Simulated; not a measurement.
# Stack of CrGe2N4 under H-SiC-F chair, shifted by two thirds of the diagonal in a perpendicular field, part 2 of 5

What dipole does a perpendicular field induce in the stack of CrGe2N4 under H-SiC-F chair, shifted by two thirds of the diagonal? A positive field points along +c.

Plane-wave DFT, PBE+U-D3(BJ), built-in PAW.

So far. Step 2 (Relaxation): The lattice constant a goes from 3.053 to 3.041 Å.

**3. Atoms held, field 0**

A sawtooth potential applies the field, turning back in the middle of the vacuum. With the dipole correction the typed value is the field outside the slab. The induced dipole is small, so the SCF threshold is tight.

The cell differs from the one that the last finished run ended in (c 57.379 → 31.563 Å).

Input file input.yaml:

```yaml
crystal:
  lattice:
    - [3.0413892692, 0.0, 0.0]
    - [-1.5206946346, 2.6339203699, 0.0]
    - [0.0, 0.0, 31.5628673004]
  atoms:
    - { symbol: "N", position: [0.0, 0.0, 0.2851451965], spin: -0.02 }
    - { symbol: Ge, position: [0.3333333333, 0.6666666667, 0.3048863838] }
    - { symbol: "N", position: [0.3333333333, 0.6666666667, 0.3643939251], spin: -0.28 }
    - { symbol: Cr, position: [0.0, 0.0, 0.3998952962], spin: 2.25 }
    - { symbol: "N", position: [0.3333333333, 0.6666666667, 0.4353844155], spin: -0.28 }
    - { symbol: Ge, position: [0.3333333333, 0.6666666667, 0.4948814823] }
    - { symbol: "N", position: [0.0, 0.0, 0.5145519363], spin: -0.02 }
    - { symbol: F, position: [0.3333333333, 0.6666666667, 0.6028533782] }
    - { symbol: C, position: [0.3333333333, 0.6666666667, 0.6479053116] }
    - { symbol: Si, position: [0.0, 0.0, 0.6674081971] }
    - { symbol: H, position: [0.0, 0.0, 0.7148548035] }
magnetization:
  spin_polarized: true
kpoints:
  mp_grid: { grid: [18, 18, 1] }
  band_path:
    path: [[0, 0, 0], [0.5, 0, 0], [0.33333333, 0.33333333, 0], [0, 0, 0]]
    npoints: 16
hamiltonian:
  xc: pbe
  dispersion: d3bj
  hubbard: { sites: [{ species: Cr, l: d, u_eff: 3.0 }] }
scf:
  occupations: { method: fermi_dirac, width: 0.05 }
  convergence: { dr2_threshold: 1.0e-10 }
efield:
  axis: 3
  dipole_correction: true
  ramp_position: 0.97
  ramp_width: 0.06
  amplitude: 0
output:
  dos: { projected: true, e_range: [-6, 5] }
  bader: true
  write_potential: true
  write_density: true
  volumetric_format: npy
  elf: true
```

Launch:

```
$ dft run input.yaml --threads 4 --pin off --max-ram 12288MiB --backend cpu --events-out ev --progress --plain --runs-dir out
```

Numbers of over 12 decimals in the logs are rounded to 6 here.

The program printed:

```text
[...]
Crystal: 11 atoms, lattice volume = 252.843 Å³
Basis set: ecut = 420 eV, 4917 PW (Γ)
Bands: 52, of which v1, the nominal top of the filled ones, is band 39 counted from 1 (38 counted from 0)
Symmetry: 6 space group operations
k-points: 37 of 324 (time reversal used)
[...]
Starting moments: Σ|m| = 2.85 μB on 5 of 11 sites
[...]
SCF iter   1: F=—  HF=-15225.379001 eV  |F-HF|=—  |Δ(HF+E_count)|=         —  Δρ=9.87e-2 (↑9.87e-2 ↓6.52e-2)  dr2=8.46e1  dr2_m=1.35e0  M=1.420 μB ∫|m|=1.812 μB  β_m=0.30  ethr=3.10e-3  p=-0.000 e·Å  D=-1.32e-7 V/Å  ΔV_dip=0.00 eV  dr2_dipole=6.11e-1  V_vac-E_F(+/−)=4.88/4.88 eV  ⟨swp⟩=8.5  Hψ=17839  notcnv=0  defer=40
efield: sawtooth ramp at fractional position 0.9700 (set: `efield.ramp_position`, or a place that a band, a saddle search or an elastic batch's reference lends), width 0.0600; the density the first Hamiltonian is built on has a dipole p = -0.000 e·Å; the dipole correction subtracts the counter field D = -1.32e-7 V/Å, which shifts the + side's vacuum level by +0.00 eV against the − side's; the planar-averaged density in the ramp window peaks in size at 2.2e-5 e/Å³
[...]
SCF iter   2: F=—  HF=-15213.940116 eV  |F-HF|=—  |Δ(HF+E_count)|=    1.14e1  Δρ=3.31e-2 (↑3.31e-2 ↓2.77e-2)  dr2=6.81e0  dr2_m=4.32e-1  M=2.000 μB ∫|m|=3.120 μB  β_m=1.00  ethr=3.10e-3  p=-0.000 e·Å  D=-9.91e-8 V/Å  ΔV_dip=0.00 eV  dr2_dipole=3.87e-2  V_vac-E_F(+/−)=7.65/7.65 eV  ⟨swp⟩=3.8  Hψ=9844  notcnv=0  defer=256  κ⁻¹=1.0e0(r=1)
[...]
SCF iter  11: F=—  HF=-15212.508217 eV  |F-HF|=—  |Δ(HF+E_count)|=   1.71e-3  Δρ=2.18e-4 (↑2.10e-4 ↓2.18e-4)  dr2=8.83e-4  dr2_m=1.90e-5  M=2.000 μB ∫|m|=3.406 μB  β_m=1.20  ethr=1.01e-6  p=0.118 e·Å  D=8.42e-2 V/Å  ΔV_dip=-2.66 eV  dr2_dipole=6.91e-5  V_vac-E_F(+/−)=3.20/5.86 eV  ⟨swp⟩=2.1  Hψ=5204  notcnv=0  defer=338  κ⁻¹=1.0e0(r=1)
density mixer auto → broyden: no gap read (density of states about μ 0.24 of a free-electron gas's, 22 screened modes)
SCF iter  12: F=—  HF=-15212.509220 eV  |F-HF|=—  |Δ(HF+E_count)|=   1.00e-3  Δρ=3.63e-4 (↑3.63e-4 ↓1.35e-4)  dr2=1.01e-3  dr2_m=6.08e-5  M=2.000 μB ∫|m|=3.416 μB  β_m=1.20  ethr=1.01e-6  p=0.115 e·Å  D=8.21e-2 V/Å  ΔV_dip=-2.59 eV  dr2_dipole=1.45e-4  V_vac-E_F(+/−)=3.28/5.87 eV  ⟨swp⟩=2.0  Hψ=4399  notcnv=0  defer=338  κ⁻¹=8.0e-2(r=2)
[...]
SCF iter  27: F=-15212.511217 eV  HF=-15212.511217 eV  |F-HF|=1.09e-11  |Δ(HF+E_count)|=  3.09e-11  Δρ=4.83e-8 (↑4.83e-8 ↓4.65e-8)  dr2=1.35e-11  dr2_m=1.15e-13  M=2.000 μB ∫|m|=3.442 μB  ethr=1.00e-12  p=0.118 e·Å  D=8.42e-2 V/Å  ΔV_dip=-2.66 eV  dr2_dipole=1.61e-14  V_vac-E_F(+/−)=3.24/5.89 eV  ⟨swp⟩=17.7  Hψ=15621  notcnv=0
SCF 1 converged in 27 iterations: F = -15212.511217 eV  dr2 = 1.35e-11
[...]
this state was not tested for a lower state beside it, because the mixer in use, unlike msr1, does not test its closes by its own steps (another_mixer; see scf.mixing.algorithm and scf.lower_state_search)
NSCF: frozen V_eff on 49 k-points
efield: sawtooth ramp at fractional position 0.9700 (kept from the solve that this one continues, or follows in the run), width 0.0600; the density the first Hamiltonian is built on has a dipole p = 0.118 e·Å; the dipole correction subtracts the counter field D = 8.42e-2 V/Å, which shifts the + side's vacuum level by -2.66 eV against the − side's; the planar-averaged density in the ramp window peaks in size at 1.8e-5 e/Å³
SCF converged after 27 iterations
Magnetization: 2.0000 μB (40.0000 up, 38.0000 down)
Absolute magnetization: 3.4410 μB (∫|ρ↑−ρ↓|, with the PAW one-centre terms)
[...]
Per-site moments (μB) at R_I (Å): [(-0.024434, 0.768578), (0.00260397, 0.768578), (-0.275005, 0.774769), (2.244881, 0.859155), (-0.274793, 0.774633), (0.0026091, 0.768271), (-0.024568, 0.768271), (-0.000109712, 0.586562), (-5.3788126533386795e-6, 0.586562), (6.128444761271943e-8, 0.617740), (-2.192394198117501e-8, 0.617740)]
Free energy (F): -15212.511217 eV
[...]
Internal energy: -15212.500061 eV  (E = F + TS)
E sigma→0 (E₀):  -15212.505639 eV
Entropy (-TS):   -0.011156 eV (-1.014 meV/atom)
Fermi energy:    2.024312 eV
Dipole field:    D = 0.084166 V/Å  (p = 0.117606 e·Å, saw-weighted, corrected)
Work function:   Φ+ = 3.2379 eV   Φ− = 5.8943 eV
Levels:          The Fermi level and band energies are counted from a zero that moves with the ramp; work functions are not
[...]
--- Band table (eV; the first three rows and the last of 74) ---
  k-point 0 ↑: bands = [... 35 lower, 0.3608, 0.3608, 0.5536, 1.0327, 2.9460, 3.6583, 3.6583, 3.7369, ... 9 higher]
  k-point 1 ↑: bands = [... 35 lower, 0.1498, 0.3044, 0.5660, 1.1245, 3.0474, 3.4842, 3.6106, 3.6200, ... 9 higher]
  k-point 2 ↑: bands = [... 35 lower, -0.2413, 0.1518, 0.4833, 1.2117, 3.1705, 3.3162, 3.4518, 3.4704, ... 9 higher]
  k-point 36 ↓: bands = [... 35 lower, -0.7390, 0.1009, 0.5566, 4.0438, 5.0013, 5.0758, 5.3866, 5.4759, ... 9 higher]
Occupation matrices written to <dir>
--- Bader charges: 11 sites ---
  site symbol  charge [e]  shift [e]    m [muB]
     0      N     -1.4674     0.0156    -0.0304
     1     Ge      1.9684     0.0205     0.0065
     2      N     -1.3154     0.0047    -0.2667
     3     Cr      1.6290     0.0005     2.5808
     4      N     -1.3158     0.0047    -0.2664
     5     Ge      1.9703     0.0206     0.0066
     6      N     -1.4596     0.0157    -0.0302
     7      F     -0.5799     0.0042    -0.0003
     8      C     -1.5301     0.0098     0.0000
     9     Si      2.7530     0.0176     0.0000
    10      H     -0.6527     0.0037     0.0000
  estimated error of the sums over rays = 4.1e-4 e
```

The job ended after 1.9 min (4 threads of Arm Neoverse V1, shared host; peak memory 1.6 GiB).

Reading the cycles: dr2 is the Hartree energy of the density residual (eV), the measure of convergence; HF is the Harris–Foulkes estimate of the energy, which meets the free energy F at convergence.

Numbers from this step:

```yaml
energy_at_zero_smearing: -15212.5056 eV
work_function_upper_face: 3.238 eV
work_function_lower_face: 5.894 eV
dipole_along_the_normal: 0.1176 e·Å
step_between_the_vacuum_levels: -2.656 eV
```

Running mean over a fixed 2.8 Å (it still follows the layers) of the planar mean; the ramp of the sawtooth is left out. Electron's electrostatic potential energy less the Fermi level against z:

```tsv
z (Å)	electron's electrostatic potential energy less the Fermi level (eV)
4	5.89
5	5.89
6	5.88
7	5.41
8	-0.401
9	-6.23
10	-7.84
11	-6.04
12	-7.10
13	-7.82
14	-5.96
15	-7.80
16	-6.82
17	-2.36
18	2.07
19	-0.737
20	-8.30
21	-9.00
22	-5.62
23	0.876
24	2.75
25	3.22
26	3.24
27	3.24
28	3.24
```

The density of states has structure finer than the step of the table below, so its rows give means over 0.2 eV, whole bins alone (the curve runs from -6 to 1.99 eV). Peaks (eV: height): total -4.68: 8.80, -4.37: 13.3, -4.32: 16.1, -2.50: 11.0, -2.31: 10.2, -2.22: 10.2, -2.03: 9.70; up -4.40: 7.11, -4.32: 11.4, -3.33: 5.18, -2.86: 4.47, -2.39: 5.98, -2.14: 5.21, -0.05: 4.44; down -4.68: 5.67, -4.37: 7.22, -4.13: 5.49, -2.50: 6.48, -2.22: 6.78, -2.03: 8.08, 1.97: 5.69.

The density of states by energy, zero at the Fermi level; means over each step; values in states/eV a cell:

```tsv
energy (eV)	total	up	down
-5.8	3.53	1.15	2.38
-5.6	2.68	1.79	0.892
-5.4	3.29	1.46	1.83
-5.2	2.91	1.15	1.75
-5.0	2.66	1.66	0.995
-4.8	5.08	2.86	2.22
-4.6	5.52	2.55	2.97
-4.4	9.57	5.55	4.02
-4.2	6.86	2.78	4.08
-4.0	3.44	1.96	1.49
-3.8	4.54	2.53	2.01
-3.6	4.77	2.76	2.00
-3.4	5.79	3.44	2.35
-3.2	5.34	3.16	2.19
-3.0	5.89	3.23	2.66
-2.8	5.67	3.25	2.42
-2.6	6.60	3.31	3.29
-2.4	9.19	5.22	3.97
-2.2	8.11	3.96	4.15
-2.0	5.55	1.50	4.04
-1.8	3.24	1.74	1.50
-1.6	4.33	1.90	2.43
-1.4	2.15	1.21	0.934
-1.2	1.57	0.835	0.733
-1.0	1.47	0.890	0.582
-0.8	1.15	1.15	0
-0.6	0.374	0.374	0
-0.4	0.591	0.591	0
-0.2	1.17	1.17	0
0.0	1.76	1.76	0
0.2	0.896	0.896	0
0.4	0.748	0.748	0
0.6	0.664	0.664	0
0.8	0.573	0.573	6.1e-4
1.0	0.728	0.637	0.0917
1.2	1.12	0.979	0.139
1.4	2.09	1.92	0.171
1.6	3.13	2.63	0.504
1.8	3.55	1.87	1.68
```

Projected DOS per atom over height of the atomic layer and energy from the Fermi level. Layers: N Ge N Cr N Ge N F C Si H from below.

Values in states/eV, 22 rows by 11 columns, each cell a mean:
```
0.06 0.06 0.21 1.85 0.22 0.06 0.07 0.19 0.56 0.62 0.20
0.09 0.06 0.40 0.99 0.40 0.06 0.10 0.06 0.12 0.13 0.10
0.03 0.02 0.17 0.27 0.17 0.02 0.03 0.03 0.06 0.05 0.07
0.02 0.01 0.15 0.23 0.15 0.01 0.02 0.00 0.00 0.00 0.00
0.03 0.01 0.18 0.33 0.18 0.01 0.03 0.00 0.00 0.00 0.00
0.04 0.01 0.25 0.76 0.25 0.01 0.04 0.00 0.00 0.00 0.00
0.02 0.00 0.14 0.38 0.14 0.00 0.02 0.00 0.00 0.00 0.00
0.08 0.00 0.15 0.26 0.15 0.00 0.08 0.00 0.00 0.00 0.00
0.28 0.01 0.35 0.29 0.35 0.01 0.28 0.00 0.00 0.00 0.00
0.68 0.02 0.54 0.45 0.54 0.02 0.67 0.00 0.00 0.00 0.00
0.77 0.02 0.57 0.48 0.57 0.03 0.77 0.12 0.27 0.06 0.00
1.23 0.10 1.59 1.36 1.58 0.10 1.23 0.19 0.36 0.11 0.00
0.82 0.16 1.54 1.47 1.54 0.15 0.80 0.28 0.39 0.18 0.00
0.60 0.14 0.71 1.47 0.71 0.13 0.58 0.53 0.57 0.33 0.00
0.65 0.15 0.71 1.31 0.71 0.15 0.64 0.52 0.40 0.29 0.02
0.51 0.15 0.48 0.68 0.48 0.15 0.50 0.83 0.39 0.39 0.19
0.61 0.20 0.42 0.56 0.42 0.20 0.61 0.56 0.21 0.19 0.12
1.14 0.43 0.79 0.77 0.78 0.43 1.14 1.36 0.38 0.49 0.51
0.76 0.37 0.86 0.75 0.87 0.37 0.78 0.34 0.06 0.12 0.03
0.38 0.21 0.52 0.43 0.52 0.21 0.38 0.00 0.00 0.00 0.00
0.51 0.32 0.58 0.32 0.58 0.32 0.51 0.01 0.00 0.00 0.01
0.50 0.34 0.51 0.24 0.51 0.33 0.49 0.14 0.06 0.08 0.10
```
Columns: height of the atomic layer (Å) from 9 to 22.6 (not evenly spaced); rows upwards: energy from the Fermi level (eV) from -5.96 to 1.96.

Projected DOS per atom, spin up over height of the atomic layer and energy from the Fermi level. Layers: N Ge N Cr N Ge N F C Si H from below.

Values in states/eV, 22 rows by 11 columns, each cell a mean:
```
0.03 0.03 0.17 0.42 0.18 0.03 0.04 0.09 0.27 0.30 0.10
0.09 0.06 0.40 0.98 0.40 0.05 0.09 0.03 0.06 0.06 0.05
0.02 0.02 0.17 0.27 0.17 0.02 0.02 0.02 0.03 0.03 0.03
0.02 0.01 0.15 0.23 0.15 0.01 0.02 0.00 0.00 0.00 0.00
0.03 0.01 0.18 0.33 0.18 0.01 0.03 0.00 0.00 0.00 0.00
0.04 0.01 0.25 0.76 0.25 0.01 0.04 0.00 0.00 0.00 0.00
0.02 0.00 0.14 0.38 0.14 0.00 0.02 0.00 0.00 0.00 0.00
0.08 0.00 0.15 0.26 0.15 0.00 0.08 0.00 0.00 0.00 0.00
0.11 0.01 0.18 0.26 0.18 0.01 0.11 0.00 0.00 0.00 0.00
0.27 0.01 0.26 0.32 0.26 0.01 0.27 0.00 0.00 0.00 0.00
0.36 0.01 0.21 0.28 0.20 0.01 0.36 0.06 0.14 0.03 0.00
0.60 0.05 0.49 0.94 0.49 0.05 0.61 0.10 0.19 0.06 0.00
0.41 0.08 0.70 1.12 0.71 0.08 0.40 0.14 0.20 0.09 0.00
0.33 0.07 0.22 1.29 0.22 0.07 0.32 0.26 0.28 0.16 0.00
0.38 0.08 0.33 1.10 0.34 0.08 0.37 0.26 0.20 0.15 0.01
0.25 0.08 0.27 0.57 0.26 0.08 0.25 0.41 0.20 0.19 0.09
0.29 0.10 0.17 0.42 0.17 0.10 0.29 0.28 0.11 0.10 0.06
0.57 0.22 0.34 0.58 0.34 0.22 0.57 0.68 0.19 0.25 0.25
0.36 0.18 0.42 0.59 0.42 0.18 0.37 0.17 0.03 0.06 0.01
0.18 0.09 0.25 0.33 0.25 0.09 0.18 0.00 0.00 0.00 0.00
0.25 0.15 0.30 0.23 0.30 0.15 0.25 0.00 0.00 0.00 0.00
0.19 0.12 0.16 0.16 0.16 0.12 0.19 0.07 0.03 0.05 0.06
```
Columns: height of the atomic layer (Å) from 9 to 22.6 (not evenly spaced); rows upwards: energy from the Fermi level (eV) from -5.96 to 1.96.

Projected DOS per atom, spin down over height of the atomic layer and energy from the Fermi level. Layers: N Ge N Cr N Ge N F C Si H from below.

Ten even steps from '_' (0.00 states/eV) to '@' (1.43 states/eV), each cell a mean:
```
______@@________..::__
______________________
______________________
______________________
______________________
______________________
______________________
______________________
..__..__..__..________
::__..__..__::________
::__::..::__::________
==__##::##__==__..____
::__++::++__::__..____
..__--..--__....::..__
..__::..::__........__
..__..__..__..::....__
::__..__..__::..______
--..--..--..--==......
::..--..--..::..______
..__..__..__..________
......__......________
::..::__::..::________
```
Columns: height of the atomic layer (Å) from 9 to 22.6 (not evenly spaced); rows upwards: energy from the Fermi level (eV) from -5.96 to 1.96.

Deep bands are left out, so band numbers here count from the lowest band kept and differ from the log's. The electronic bands at the labelled points (eV, zero at the Fermi level; # counts the bands kept):

```tsv
point	up #18	up #19	up #20	up #21	down #15	down #16	down #17	down #18
Γ	-0.99	0.92	1.63	1.63	-1.49	-1.49	-1.17	0.90
halfway	-1.20	0.46	0.78	1.34	-2.21	-2.09	-1.22	1.92
M	-2.01	-0.85	-0.42	1.57	-2.15	-2.03	-1.87	1.57
halfway	-1.62	-1.38	-0.19	1.70	-2.52	-1.99	-1.65	1.92
K	-1.82	-1.26	-0.04	1.61	-2.76	-1.92	-1.47	2.02
halfway	-1.34	0.18	0.50	1.31	-2.21	-2.07	-1.31	2.12
Γ	-0.99	0.92	1.63	1.63	-1.49	-1.49	-1.17	0.90
```

Spin density in the ca plane at fractional y = 0.667, with atoms of Ge and N and F and C within 0.2 Å of it.

Ten even steps from '0' (-0.28 e/Å³) to '9' (0.24 e/Å³), each cell a mean:
```
97655555555555555555555555555555555555555555
97655555555555555555555555555555555555555555
76555555555555555555555555555555555555555555
55324555555555555555555555555555555555555555
54103555555555555555555555555555555555555555
54103555555555555555555555555555555555555555
55323555555555555555555555555555555555555555
76544555555555555555555555555555555555555555
```
Columns run along c (16.0 Å, from fractional 0.40 to 0.91 of the cell), rows up along a (3.0 Å). Atoms in or near the plane, at fractional coordinates: N at (0.44, 0.33), Ge at (0.49, 0.33), F at (0.60, 0.33), C at (0.65, 0.33).

Valence density in the ca plane at fractional y = 0.667, with atoms of Ge and N and F and C within 0.2 Å of it. It is the smooth field of the valence electrons, not physical close to the nuclei.

Ten steps, logarithmic in the rise over the least value, from '0' (0 e/Å³) to '9' (31 e/Å³), each cell a mean:
```
21100001122100000000011111000000000000000000
21100001122100000000011111000000000000000000
11111111221100000111112210000000000000000000
12333223432100002442233210000000000000000000
13454337983100014774334310000000000000000000
13454337983100014775334310000000000000000000
12343223542100002443233210000000000000000000
11221111221100000111122210000000000000000000
```
Columns run along c (16.0 Å, from fractional 0.40 to 0.91 of the cell), rows up along a (3.0 Å). Atoms in or near the plane, at fractional coordinates: N at (0.44, 0.33), Ge at (0.49, 0.33), F at (0.60, 0.33), C at (0.65, 0.33).

ELF in the ca plane at fractional y = 0.667, with atoms of Ge and N and F and C within 0.2 Å of it. It is the smooth field of the valence electrons, not physical close to the nuclei.

Ten even steps from '0' (0.00) to '9' (0.87), each cell a mean:
```
21221221013567651000000256534799741000000000
11221111013567651000000245435899841000000000
63113664223456530014631489843466310000000000
98327988632233210048984589841111000000000000
58438648730012200168777425630000000000000000
48438538830002200168768414630000000000000000
98327988632123210058985589841110000000000000
74113775323455430025741499843455310000000000
```
Columns run along c (16.0 Å, from fractional 0.37 to 0.88 of the cell), rows up along a (3.0 Å). Atoms in or near the plane, at fractional coordinates: N at (0.44, 0.33), Ge at (0.49, 0.33), F at (0.60, 0.33), C at (0.65, 0.33).

The work function of the upper face is 3.24 eV.

**4. Single point, field 0.05 V/Å**

input.yaml, as its differences from that of step 3:

```diff
@@ -36,6 +36,4 @@
   ramp_width: 0.06
-  amplitude: 0
+  amplitude: 0.05
 output:
-  dos: { projected: true, e_range: [-6, 5] }
-  bader: true
   write_potential: true
@@ -43,2 +41 @@
   volumetric_format: npy
-  elf: true
```

The program printed:

```text
[...]
Crystal: 11 atoms, lattice volume = 252.843 Å³
Basis set: ecut = 420 eV, 4917 PW (Γ)
Bands: 52, of which v1, the nominal top of the filled ones, is band 39 counted from 1 (38 counted from 0)
Symmetry: 6 space group operations
k-points: 37 of 324 (time reversal used)
[...]
Starting moments: Σ|m| = 2.85 μB on 5 of 11 sites
[...]
k-point 1 ↑: bands = [... 35 lower, 0.1999, 0.3547, 0.5138, 1.0733, 3.1042, 3.4344, 3.5586, 3.5691, ... 9 higher]
  k-point 2 ↑: bands = [... 35 lower, -0.2933, 0.2019, 0.4312, 1.1601, 3.1345, 3.3193, 3.4185, 3.4427, ... 9 higher]
  k-point 36 ↓: bands = [... 35 lower, -0.7910, 0.0486, 0.5050, 3.9919, 5.0643, 5.1329, 5.3346, 5.4247, ... 9 higher]
Occupation matrices written to <dir>
[key lines of the parts left out:]
SCF converged after 27 iterations
Magnetization: 2.0000 μB (40.0000 up, 38.0000 down)
Free energy (F): -15212.517766 eV
Fermi energy:    1.972351 eV
Dipole field:    D = 0.103298 V/Å  (p = 0.144338 e·Å, saw-weighted, corrected)
```

Elapsed: 88 s, on 4 threads; peak memory 1.6 GiB.

The dipole is 0.144 e·Å, 0.0267 e·Å from its value without field.

**5. Atoms held, field -0.05 V/Å**

input.yaml, as its differences from that of step 4:

```diff
@@ -36,3 +36,3 @@
   ramp_width: 0.06
-  amplitude: 0.05
+  amplitude: -0.05
 output:
```

The program printed:

```text
[...]
Crystal: 11 atoms, lattice volume = 252.843 Å³
Basis set: ecut = 420 eV, 4917 PW (Γ)
Bands: 52, of which v1, the nominal top of the filled ones, is band 39 counted from 1 (38 counted from 0)
Symmetry: 6 space group operations
k-points: 37 of 324 (time reversal used)
[...]
Starting moments: Σ|m| = 2.85 μB on 5 of 11 sites
[...]
k-point 1 ↑: bands = [... 35 lower, 0.1000, 0.2544, 0.6174, 1.1756, 2.9887, 3.5343, 3.6620, 3.6709, ... 9 higher]
  k-point 2 ↑: bands = [... 35 lower, -0.1897, 0.1019, 0.5347, 1.2630, 3.1781, 3.3121, 3.4884, 3.5219, ... 9 higher]
  k-point 36 ↓: bands = [... 35 lower, -0.6875, 0.1520, 0.6086, 4.0953, 4.9386, 5.0186, 5.4380, 5.5268, ... 9 higher]
Occupation matrices written to <dir>
[key lines of the parts left out:]
SCF converged after 26 iterations
Magnetization: 2.0000 μB (40.0000 up, 38.0000 down)
Free energy (F): -15212.506006 eV
Fermi energy:    2.075797 eV
Dipole field:    D = 0.065005 V/Å  (p = 0.090832 e·Å, saw-weighted, corrected)
```

Elapsed: 89 s, on 4 threads; peak memory 1.6 GiB; 5.8 min of CPU time.

The dipole is 0.0908 e·Å, -0.0268 e·Å from its value without field.

(Continued in part 3 of 5.)

[Logs are printed without paths, hosts, clocks, repeated set-up lines and the standing remarks that a program may print on its own settings, such as how far it seeks lower states.]

[Hosts, paths, dates, database ids (printed as entryN), source tags and the programs' standing remarks are cut or masked in the printed files.]

[Maps of the electrostatic potential energy from the program leave out the sawtooth potential of an applied field or a dipole correction, so their vacuum need not be flat; planar profiles and work functions include it.]
